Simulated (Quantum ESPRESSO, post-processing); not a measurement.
# SrTiO3(001), SrO on both faces: a series in the number of cells, part 5 of 16

Aim: how the results for SrTiO3(001), SrO on both faces change with the number of cells.

Quantum ESPRESSO 7.5; plane-wave DFT, PBE, GBRV ultrasoft pseudopotentials.

So far. Step 2 (Relaxing cell and ions of the reference):  The last row is no step: it is a fresh SCF in the final cell with a new plane-wave basis, +0 meV from the row before. Step 4 (Relaxing the ions, 1 cells): The relaxation lowers the energy by 32 meV an atom.

### Step 7. Self-consistent run, 1 cells: field 0.1 V/Å

The same atoms in a field; the change of the dipole measures the screening.

Contents of m0.f1.in:

```
&control
  prefix = 'm0.f1'
  outdir = './out'
  pseudo_dir = './pseudo'
  calculation = 'scf'
  tprnfor = .true.
  tefield = .true.
  dipfield = .true.
/
&system
  ibrav = 0
  nat = 7
  ntyp = 3
  ecutwfc = 40
  ecutrho = 200
  occupations = 'fixed'
  edir = 3
  emaxpos = 0.97
  eopreg = 0.04
  eamp = 0.00194469
  nbnd = 32
/
&electrons
  conv_thr = 1e-09
  mixing_beta = 0.4
  electron_maxstep = 120
  mixing_mode = 'plain'
  startingpot = 'file'
/
ATOMIC_SPECIES
  Sr  87.6200  sr_pbe_v1.uspp.F.UPF
  O   15.9990  o_pbe_v1.2.uspp.F.UPF
  Ti  47.8670  ti_pbe_v1.4.uspp.F.UPF
CELL_PARAMETERS angstrom
  3.93683456500000 0.00000000000000 0.00000000000000
  0.00000000000000 3.93683456500000 0.00000000000000
  0.00000000000000 0.00000000000000 19.92398000662437
ATOMIC_POSITIONS crystal
  Sr  0.000000000000 0.000000000000 0.409033217600
  O   0.500000000000 0.500000000000 0.400808400400
  Ti  0.500000000000 0.500000000000 0.500000000000
  O   0.500000000000 0.000000000000 0.500000000000
  O   0.000000000000 0.500000000000 0.500000000000
  Sr  0.000000000000 0.000000000000 0.590966782400
  O   0.500000000000 0.500000000000 0.599191599600
K_POINTS automatic
  4 4 1 0 0 0
```

Started as:

```console
cp -r out/m0.f0.save out/m0.f1.save
OMP_NUM_THREADS=1 mpirun -n 8 pw.x -nk 1 -in m0.f1.in > m0.f1.out
```

Log:

```text
[banner, memory and clock lines left out]
Program PWSCF v.7.5 starts
[citation notice left out]

[...]
bravais-lattice index     =            0
     lattice parameter (alat)  =       7.4395  a.u.
     unit-cell volume          =    2083.8528 (a.u.)^3
     number of atoms/cell      =            7
     number of atomic types    =            3
     number of electrons       =        56.00
     number of Kohn-Sham states=           32
     kinetic-energy cutoff     =      40.0000  Ry
     charge density cutoff     =     200.0000  Ry
     scf convergence threshold =      1.0E-09
     mixing beta               =       0.4000
     number of iterations used =            8  plain     mixing
     Exchange-correlation=  SLA  PW   PBX  PBC
                           (   1   4   3   4   0   0   0)

[...]
PseudoPot. # 1 for Sr read from file:
     ./pseudo/sr_pbe_v1.uspp.F.UPF
     Pseudo is Ultrasoft + core correction, Zval = 10.0
     Generated by new atomic code, or converted to UPF format
     Using radial grid of  883 points,  6 beta functions with:
                l(1) =   0
                l(2) =   0
                l(3) =   1
                l(4) =   1
                l(5) =   2
                l(6) =   2
     Q(r) pseudized with  6 coefficients,  rinner =    1.400   1.400   1.400
                                                       1.400   1.400

     PseudoPot. # 2 for O  read from file:
     ./pseudo/o_pbe_v1.2.uspp.F.UPF
     Pseudo is Ultrasoft + core correction, Zval =  6.0
     Generated by new atomic code, or converted to UPF format
     Using radial grid of  737 points,  5 beta functions with:
                l(1) =   0
                l(2) =   0
                l(3) =   1
                l(4) =   1
                l(5) =   2
     Q(r) pseudized with  8 coefficients,  rinner =    0.900   0.900   0.900
                                                       0.900   0.900

     PseudoPot. # 3 for Ti read from file:
     ./pseudo/ti_pbe_v1.4.uspp.F.UPF
     Pseudo is Ultrasoft + core correction, Zval = 12.0
     Generated by new atomic code, or converted to UPF format
     Using radial grid of  851 points,  6 beta functions with:
                l(1) =   0
                l(2) =   0
                l(3) =   1
                l(4) =   1
                l(5) =   2
                l(6) =   2
     Q(r) pseudized with  6 coefficients,  rinner =    1.000   1.000   1.000
                                                       1.000   1.000

     atomic species   valence    mass     pseudopotential
     Sr               10.00    87.62000     Sr( 1.00)
     O                 6.00    15.99900     O ( 1.00)
     Ti               12.00    47.86700     Ti( 1.00)

     No symmetry found

[...]
number of k points=    10
[...]
Dense  grid:    99549 G-vectors     FFT dimensions: (  36,  36, 180)

     Smooth grid:    71103 G-vectors     FFT dimensions: (  30,  30, 160)

     Check: negative core charge=   -0.000002

     The initial density is read from file :
     ./out/m0.f1.save/charge-density

     negative rho (up, down):  1.347E-01 0.000E+00

     Adding external electric field

     Computed dipole along edir(3) :
        Dipole               -0.0000 Ry au,         -0.0001 Debye
        Dipole field         -0.0000 Ry au,

        E field amplitude [Ha a.u.]:  1.9447E-03
        Potential amp.        0.1406 Ry
        Total length         36.1448 bohr

     Starting wfcs are   52 randomized atomic wfcs

     per-process dynamical memory:    25.1 Mb

     Self-consistent Calculation

     iteration #  1     ecut=    40.00 Ry     beta= 0.40
     Davidson diagonalization with overlap
     ethr =  1.00E-05,  avg # of iterations = 10.8

     negative rho (up, down):  1.346E-01 0.000E+00

     Adding external electric field

     Computed dipole along edir(3) :
        Dipole                0.1901 Ry au,          0.4832 Debye
        Dipole field          0.0011 Ry au,

        E field amplitude [Ha a.u.]:  1.9447E-03
        Potential amp.        0.0577 Ry
        Total length         36.1448 bohr

     total energy              =    -389.63152706 Ry
     estimated scf accuracy    <       0.00480783 Ry

     iteration #  2     ecut=    40.00 Ry     beta= 0.40
[...]
negative rho (up, down):  1.346E-01 0.000E+00

[...]
Dipole                0.0933 Ry au,          0.2371 Debye
[...]
E field amplitude [Ha a.u.]:  1.9447E-03
[...]
total energy              =    -389.63226056 Ry
     estimated scf accuracy    <       0.01299670 Ry

     iteration #  3     ecut=    40.00 Ry     beta= 0.40
[...]
negative rho (up, down):  1.346E-01 0.000E+00

[...]
Dipole                0.0879 Ry au,          0.2234 Debye
[...]
E field amplitude [Ha a.u.]:  1.9447E-03
[...]
total energy              =    -389.63380039 Ry
     estimated scf accuracy    <       0.00004638 Ry

     iteration #  4     ecut=    40.00 Ry     beta= 0.40
[...]
negative rho (up, down):  1.347E-01 0.000E+00

[...]
Dipole                0.0895 Ry au,          0.2274 Debye
[...]
E field amplitude [Ha a.u.]:  1.9447E-03
[...]
total energy              =    -389.63382875 Ry
     estimated scf accuracy    <       0.00001204 Ry

     iteration #  5     ecut=    40.00 Ry     beta= 0.40
[...]
negative rho (up, down):  1.347E-01 0.000E+00

[...]
Dipole                0.0921 Ry au,          0.2340 Debye
[...]
E field amplitude [Ha a.u.]:  1.9447E-03
[...]
total energy              =    -389.63382940 Ry
     estimated scf accuracy    <       0.00000212 Ry

     iteration #  6     ecut=    40.00 Ry     beta= 0.40
[...]
negative rho (up, down):  1.347E-01 0.000E+00

[...]
Dipole                0.0920 Ry au,          0.2339 Debye
[...]
E field amplitude [Ha a.u.]:  1.9447E-03
[...]
total energy              =    -389.63382987 Ry
     estimated scf accuracy    <       0.00000071 Ry

     iteration #  7     ecut=    40.00 Ry     beta= 0.40
[...]
negative rho (up, down):  1.347E-01 0.000E+00

[...]
Dipole                0.0921 Ry au,          0.2342 Debye
[...]
E field amplitude [Ha a.u.]:  1.9447E-03
[...]
total energy              =    -389.63382998 Ry
     estimated scf accuracy    <       0.00000002 Ry

     iteration #  8     ecut=    40.00 Ry     beta= 0.40
[...]
negative rho (up, down):  1.347E-01 0.000E+00

[...]
Dipole                0.0923 Ry au,          0.2346 Debye
[...]
E field amplitude [Ha a.u.]:  1.9447E-03
[...]
total energy              =    -389.63382999 Ry
     estimated scf accuracy    <       0.00000002 Ry

     iteration #  9     ecut=    40.00 Ry     beta= 0.40
[...]
negative rho (up, down):  1.347E-01 0.000E+00

[...]
Dipole                0.0923 Ry au,          0.2346 Debye
[...]
E field amplitude [Ha a.u.]:  1.9447E-03
[...]
total energy              =    -389.63382999 Ry
     estimated scf accuracy    <          1.7E-09 Ry

     iteration # 10     ecut=    40.00 Ry     beta= 0.40
[...]
negative rho (up, down):  1.347E-01 0.000E+00

[...]
Dipole                0.0922 Ry au,          0.2344 Debye
[...]
E field amplitude [Ha a.u.]:  1.9447E-03
[...]
End of self-consistent calculation

          k = 0.0000 0.0000 0.0000 (  8979 PWs)   bands (ev):

   -56.0648 -33.2751 -33.2257 -32.3968 -32.3968 -32.2047 -17.6211 -16.4220
   -15.3542 -15.2738 -15.1505 -15.1505 -15.0850 -15.0850 -14.8353 -14.7487
    -2.8478  -2.8478  -2.3552  -1.8693  -1.7527  -1.0096  -1.0096  -0.9194
    -0.9194  -0.2136   0.0201   0.0201   2.0551   2.7064   3.2437   3.2998

          k = 0.0000 0.2500 0.0000 (  8917 PWs)   bands (ev):

   -56.0643 -33.2693 -33.2167 -32.4240 -32.3953 -32.2071 -17.4270 -16.5366
   -15.6653 -15.6106 -15.3308 -15.1325 -15.0648 -14.8774 -14.4772 -14.3069
    -3.4488  -3.0485  -2.8309  -2.0063  -1.9232  -1.6642  -1.6638  -1.1984
    -0.7637  -0.4642  -0.1767   0.1183   3.0237   3.2702   3.3700   3.5089

[...]
highest occupied, lowest unoccupied level (ev):     0.1183    2.0551

!    total energy              =    -389.63382999 Ry
     estimated scf accuracy    <          3.8E-10 Ry

     The total energy is the sum of the following terms:
     one-electron contribution =   -2565.63002954 Ry
     hartree contribution      =    1294.27367493 Ry
     xc contribution           =     -83.98237826 Ry
     ewald contribution        =     965.70521033 Ry
     electric field correction =      -0.00030745 Ry

     convergence has been achieved in  10 iterations

     negative rho (up, down):  1.347E-01 0.000E+00

     Forces acting on atoms (cartesian axes, Ry/au):

     atom    1 type  1   force =    -0.00000017    0.00000005    0.00186455
     atom    2 type  2   force =     0.00000003   -0.00000003   -0.00294788
     atom    3 type  3   force =     0.00000015    0.00000003    0.00423656
     atom    4 type  2   force =    -0.00000000   -0.00000001   -0.00105061
     atom    5 type  2   force =    -0.00000001   -0.00000000   -0.00105054
     atom    6 type  1   force =    -0.00000004   -0.00000001    0.00190399
     atom    7 type  2   force =     0.00000004   -0.00000003   -0.00295608

     Total force =     0.006685     Total SCF correction =     0.000096

[...]
```

It took 20 s on 8 MPI ranks of Arm Neoverse N1, shared host; peak memory 0.89 GiB; 2.6 min of CPU time.

Read from the output:

```
free energy                          : -5301.2383 eV
dipole along the normal              : 0.04880 e·Å
valence top, on the run's zero       : 0.1183 eV
conduction bottom, on the run's zero : 2.055 eV
```

### Step 8. Potential by pp.x, 1 cells

Contents of m0.f1.pot.in:

```
&inputpp
  prefix = 'm0.f1'
  outdir = './out'
  filplot = 'm0.f1.pot.dat'
  plot_num = 11
/
```

Started as:

```console
OMP_NUM_THREADS=1 mpirun -n 8 pp.x -in m0.f1.pot.in > m0.f1.pot.out
```

Log:

```text
[banner, memory and clock lines left out]
Program POST-PROC v.7.5 starts
[citation notice left out]

[...]
./out/m0.f1.save/

[...]
negative rho (up, down):  1.347E-01 0.000E+00

     Adding external electric field

     Computed dipole along edir(3) :
        Dipole                0.0922 Ry au,          0.2344 Debye
        Dipole field          0.0006 Ry au,

        E field amplitude [Ha a.u.]:  1.9447E-03
        Potential amp.        0.1004 Ry
        Total length         36.1448 bohr

     Calling punch_plot, plot_num =  11

     Adding external electric field

     Computed dipole along edir(3) :
        Dipole                0.0922 Ry au,          0.2344 Debye
        Dipole field          0.0006 Ry au,

        E field amplitude [Ha a.u.]:  1.9447E-03
        Potential amp.        0.1004 Ry
        Total length         36.1448 bohr

     Writing data to file  m0.f1.pot.dat
     Message from routine chdens:
     namelist plot not found or invalid, exiting
```

Elapsed: 1.3 s, on 8 MPI ranks; peak memory 0.11 GiB; 9.8 s of CPU time.

This step gave:

* slope of the potential above: 0.1001 eV/Å
* upper vacuum line continued to the top atoms, over the valence top: 3.898 eV
* slope of the potential below: 0.09986 eV/Å
* lower vacuum line continued to the bottom atoms, over the valence top: 4.073 eV

Electrostatic potential energy of an electron, with the sawtooth; zero at the highest filled level of the SCF mesh. Potential energy, planar mean against z:

```tsv
z (Å)	potential energy, planar mean (eV)
0.0	3.63
0.5	3.33
1.0	3.38
1.5	3.43
2.0	3.48
2.5	3.52
3.0	3.57
3.5	3.62
4.0	3.67
4.5	3.72
5.0	3.76
5.5	3.79
6.0	3.77
6.5	3.56
7.0	2.59
7.5	-2.84
8.0	-15.5
8.5	-8.76
9.0	-0.629
9.5	-6.14
10.0	-16.2
10.5	-4.24
11.0	-1.01
11.5	-10.7
12.0	-14.4
12.5	-1.12
13.0	2.96
13.5	3.79
14.0	4.03
14.5	4.13
15.0	4.20
15.5	4.25
16.0	4.30
16.5	4.35
17.0	4.41
17.5	4.46
18.0	4.51
18.5	4.56
19.0	4.61
19.5	4.34
```

The slope in the vacuum is 0.100 eV/Å for an applied 0.10 V/Å, as it should be.

### Step 9. Response between 0 and 0.1 V/A, ions held, 1 cells

The polarisability follows from the two dipoles.

Read from the output:

| Item | Value |
| --- | --- |
| change of slope in the vacuum | 0.09996 eV/Å |
| polarisability a cell | 7.033 Å³ |
| sheet polarisability 4πα/A | 5.702 Å |

Change of the potential energy, second field less first against z:

```tsv
z (Å)	change of the potential energy, second field less first (eV)
0.0	-0.354
0.5	-0.659
1.0	-0.609
1.5	-0.559
2.0	-0.509
2.5	-0.459
3.0	-0.409
3.5	-0.359
4.0	-0.310
4.5	-0.260
5.0	-0.211
5.5	-0.164
6.0	-0.119
6.5	-0.0788
7.0	-0.0483
7.5	-0.0309
8.0	-0.0225
8.5	-0.0186
9.0	-0.0125
9.5	-0.00439
10.0	3.3e-4
10.5	0.00541
11.0	0.0137
11.5	0.0192
12.0	0.0237
12.5	0.0331
13.0	0.0533
13.5	0.0862
14.0	0.128
14.5	0.174
15.0	0.222
15.5	0.271
16.0	0.321
16.5	0.371
17.0	0.421
17.5	0.471
18.0	0.521
18.5	0.571
19.0	0.621
19.5	0.361
```

(Part 5 of 16 ends here.)

[Logs are printed without paths, hosts, clocks, repeated set-up lines and the standing remarks that a program may print on its own settings, such as how far it seeks lower states.]

[Hosts, paths, dates, database ids (printed as entryN), source tags and the programs' standing remarks are cut or masked in the printed files.]

[Maps of the electrostatic potential energy from the unnamed code leave out the sawtooth potential of an applied field or a dipole correction, so their vacuum need not be flat; planar profiles and work functions include it.]
